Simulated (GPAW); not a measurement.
# Se K ELNES/XANES of zinc-blende (ZnSe)₁₋ₓ(BeSe)ₓ at x = 0.875 from DFT, part 3 of 3

Aim: the Se K edge in zinc-blende (ZnSe)₁₋ₓ(BeSe)ₓ at x = 0.875, one member of a composition series.

GPAW 26.7.0; X-ray absorption from dipole matrix elements to empty bands, plane-wave PAW LDA.

So far. Step 5 (Spectrum with XCH, Se atom 2): Main maxima below 26 eV (height): 3.8 eV (1.80) and 23.6 eV (0.77). A K edge sees empty p states on the absorber. Step 5 (Spectrum with XCH, Se atom 2): The energy difference (zero at 12673 eV) isn't read as a photon energy: for so heavy an absorber the terms left out (the hole's spin, the functional's error) amount to tens of eV or more.

## Step 7: Spectrum with XCH, Zn atom 7

The holes are 7.4 Å apart. The excited electron is kept in the cell, where it fills the lowest empty states and screens the hole. After the field has converged, empty bands are computed with the density fixed and the dipole matrix elements are summed.

The absorber has 4 Se at 2.36 Å (tetrahedral).

File xas.py:

```python
import numpy as np
from ase import Atoms
from ase.parallel import parprint, paropen
from gpaw import GPAW, PW, FermiDirac, Mixer, MixerDif, setup_paths
from gpaw.test import gen
setup_paths.insert(0, '.')
gen('Zn', name='fch1s', xcname='LDA', corehole=(1, 0, 1), write_xml=True)
from gpaw.mpi import world
world.barrier()

atoms = Atoms('BeSeBeSeBeSeZnSeBeSeBeSeBeSeBeSe',
    cell=[[0, 5.205125, 5.205125],
     [5.205125, 0, 5.205125],
     [5.205125, 5.205125, 0]],
    scaled_positions=[[0.0009327, 0.9988607, 0.0006775],
     [0.1252496, 0.1254906, 0.1248037],
     [0.0013044, 0.9991435, 0.4996376],
     [0.1321858, 0.1051209, 0.6317135],
     [0.9981181, 0.5007386, 0.0003289],
     [0.1300402, 0.6302212, 0.1076853],
     [0.0003728, 0.4978815, 0.5006293],
     [0.1302208, 0.6304724, 0.6315033],
     [0.5000763, 0.0004325, 0.0002359],
     [0.6256946, 0.1256375, 0.1246567],
     [0.5008667, 0.0002677, 0.4996693],
     [0.6258622, 0.1250073, 0.6252791],
     [0.4987696, 0.5008458, 0.999492],
     [0.6232995, 0.6256851, 0.1256837],
     [0.4990409, 0.5003716, 0.5008412],
     [0.6071109, 0.6313096, 0.6304875]],
    pbc=True)
atoms.calc = calc = GPAW(legacy_gpaw=True, mode=PW(400, force_complex_dtype=True), xc='LDA', setups={6: 'fch1s'},
    kpts={'size': (3, 3, 3), 'gamma': True}, occupations=FermiDirac(0.04),
    charge=-1, mixer=Mixer(0.1, 5, 50), maxiter=150,
    convergence={'density': 0.0001, 'eigenstates': 1e-6}, txt='scf.txt')
energy = atoms.get_potential_energy() + calc.get_reference_energy()
ef = calc.get_fermi_level()
out = dict(energy=energy, fermi=ef, forces=atoms.get_forces().tolist())
parprint(f'all-electron energy {energy:.4f} eV, Fermi level {ef:.4f} eV')
ev = np.array([[calc.get_eigenvalues(k, s) for k in range(len(calc.get_ibz_k_points()))] for s in range(calc.get_number_of_spins())])
out['homo'], out['lumo'], out['counts'] = ev[ev < ef].max(), ev[ev > ef].min(), sorted(set((ev < ef).sum((0, 2)).tolist()))
out['filled'] = (ev[:, 0] < ef).sum(1).tolist()

from ase.units import Ha
from gpaw.xas import dipole_matrix_elements
nb = int(calc.get_number_of_electrons() / 2) + 145
top, nb = nb, nb + 8 + nb // 12
nscf = calc.fixed_density(kpts={'size': (4, 4, 4), 'gamma': True}, nbands=nb,
    convergence={'bands': top, 'eigenstates': 5e-3}, maxiter=60, txt='nscf.txt')
cell = atoms.cell.array
ops = [cell.T @ U.T @ np.linalg.inv(cell.T) for U in nscf.wfs.kd.symmetry.op_scc]
filled = [37]  # bands filled in the ground state, by spin
E = np.arange(-6, 30, 0.1)
fwhm = np.interp(E, [4, 25], [1.67, 3.5])
Y, X, zero, highest = 0, 0, 1e9, 1e9
for spin in range(nscf.get_number_of_spins()):
    wfs = nscf.wfs
    mine = wfs.bd.get_slice()  # this rank's bands
    A = dipole_matrix_elements(wfs.setups[6])
    eps = np.zeros((wfs.kd.nibzkpts, nb))
    d = np.zeros((3, A.shape[1], wfs.kd.nibzkpts, nb), complex)
    for kpt in wfs.kpt_u:
        if kpt.s == spin and 6 in kpt.P_ani:
            eps[kpt.k, mine] = kpt.eps_n * Ha
            d[:, :, kpt.k, mine] = (kpt.weight * wfs.nspins / 2) ** 0.5 * np.inner(A, kpt.P_ani[6])
    world.sum(eps)
    world.sum(d)
    T = np.einsum('amkn,bmkn->abkn', d, d.conj()).real
    T = sum(np.einsum('ai,ijkn,bj->abkn', R, T, R) for R in ops) / len(ops)
    empty = np.ones_like(eps, bool) & (np.arange(nb) >= filled[spin])
    zero, highest = min(zero, eps[empty].min()), min(highest, eps[:, top - 1].min())
    lines = [(eps, T, empty)] if spin == 0 else lines + [(eps, T, empty)]
for eps, T, empty in lines:
    f = np.einsum('aakn->akn', T).reshape(3, -1)
    x = eps.ravel() - zero
    w = np.interp(x, E, fwhm) / 2.35482
    g = np.exp(-0.5 * ((E[:, None] - x) / w) ** 2) / (w * (2 * np.pi) ** 0.5)
    Y = Y + (f * empty.ravel()) @ g.T
    X = X + (f * ~empty.ravel()) @ g.T
out.update(E=E.round(2).tolist(), xas=Y.tolist(), xes=X.tolist(), zero=zero, valid=highest - zero, nk=len(eps), nb=nb)
for i in range(0, len(E), 10):
    parprint(f'{E[i]:7.2f}', *(f'{v:10.3e}' for v in Y[:, i]))
import json
with paropen('out.json', 'w') as f:
    json.dump(out, f)
```

On the command line:

```bash
> OMP_NUM_THREADS=1 mpirun -n 4 gpaw python xas.py
```

Numbers of over 12 decimals in the logs are rounded to 6 here.

What it wrote:

```text
Input parameters:
  charge: -1
  convergence: {density: 0.0001,
                eigenstates: 1e-06}
  kpts: {gamma: True,
         size: (3, 3, 3)}
  maxiter: 150
  mixer: {backend: pulay,
          beta: 0.1,
          method: separate,
          nmaxold: 5,
          weight: 50}
  mode: {ecut: 400.0,
         force_complex_dtype: True,
         name: pw}
  occupations: {fixmagmom: False,
[...]
*d    :    -0.035193
--------------------------------

Diagonalizing with gridspacing h=0.050

state   all-electron     PAW
-------------------------------
4s:      -0.603317    -0.603615
4p:      -0.343743    -0.343956
3d:      -1.035193    -1.035651
*f:                   -0.018332
-------------------------------
all-electron energy -570080.9796 eV, Fermi level 7.5091 eV
[...]
28.00  1.470e-07  1.469e-07  1.470e-07
  29.00  1.465e-07  1.462e-07  1.466e-07
[key lines of the parts left out:]
Converged after 17 iterations.
Dipole moment: (-34.587645, -32.163391, -32.084375) |e|*Ang
Free energy:    -83.049448
Fermi level: 7.50909
```

Run time: 2.5 min. Hardware: 4 MPI ranks of AMD EPYC 7R13 (Zen 3), shared host; peak memory 0.57 GiB.

The Zn K spectrum, Zn atom 7, excited-electron core hole (neutral cell) (energy from the bottom of the conduction band, which holds the excited electron; intensity scaled to a mean of 1 over the first 20 eV):

```
E (eV)  intensity
  -2.0       0.00
  -1.4       0.00
  -0.8       0.01
  -0.2       0.06
   0.4       0.19
   1.0       0.40
   1.6       0.63
   2.2       0.90
   2.8       1.27
   3.4       1.64
   4.0       1.77
   4.6       1.59
   5.2       1.33
   5.8       1.16
   6.4       1.06
   7.0       1.01
   7.6       1.01
   8.2       0.96
   8.8       0.83
   9.4       0.74
  10.0       0.76
  10.6       0.84
  11.2       0.96
  11.8       1.14
  12.4       1.35
  13.0       1.51
  13.6       1.51
  14.2       1.36
  14.8       1.15
  15.4       0.96
  16.0       0.83
  16.6       0.75
  17.2       0.69
  17.8       0.65
  18.4       0.65
  19.0       0.68
  19.6       0.72
  20.2       0.75
  20.8       0.76
  21.4       0.75
  22.0       0.74
  22.6       0.73
  23.2       0.74
  23.8       0.76
  24.4       0.78
  25.0       0.80
  25.6       0.83
  26.2       0.85
  26.8       0.86
```

Main maxima below 26 eV (height): 4.0 eV (1.77) and 13.2 eV (1.53). 

The total-energy difference is 9673.58 eV. One term is added: -30.82 eV, since the hole is spin-paired here and a spin-polarised one costs that much less in the free atom (computed apart). The photon energy is then 9642.76 eV. The tabulated edge of the element is 9659 eV. The functional leaves an error in such absolute values: in the free atom LDA prices this hole 19.1 eV below PBE (computed apart), and PBE is itself good to a few eV.

## Step 8: Results

| Property | Result |
| --- | --- |
| absorber and edge | Se K, atom 2 of the ground-state input (counted from 1) |
| surroundings | 4 Be at 2.25 Å (tetrahedral) |
| highest intensity below 24 eV | 3.8 eV above the zero, height 1.80 |

What this shows: The Se K edge of atom 2, with 4 Be at 2.25 Å (tetrahedral), has its highest intensity of the first 24 eV at 3.8 eV above the zero, 1.8 times the mean level of the first 20 eV (Gaussian full width 2.33 eV up to 4 eV, rising linearly to 3.5 eV at 25 eV). The script folds with a Gaussian, whereas the core hole's own line is a Lorentzian, so the onset is too steep and the first peak too high. Lifetime broadening is put in by hand, and intensities beyond about 20 eV depend on it and on the partial waves; weight that the partial waves miss at high energy is lost.

[Banner, clock and machine lines of the logs are left out without a mark of their own.]

[Logs are printed without paths, hosts, clocks, repeated set-up lines and the standing remarks that a program may print on its own settings, such as how far it seeks lower states.]

[Hosts, paths, dates, database ids (printed as entryN), source tags and the programs' standing remarks are cut or masked in the printed files.]

[Lists of maxima count a maximum above −3 eV only where it reaches 4 % of the highest in the window and stands out from its surroundings by 2 % of it (1.5 % where it reaches 55 %); shoulders and weaker maxima are passed over, and of the rest the first, up to two pre-edge ones and the few strongest are named.]
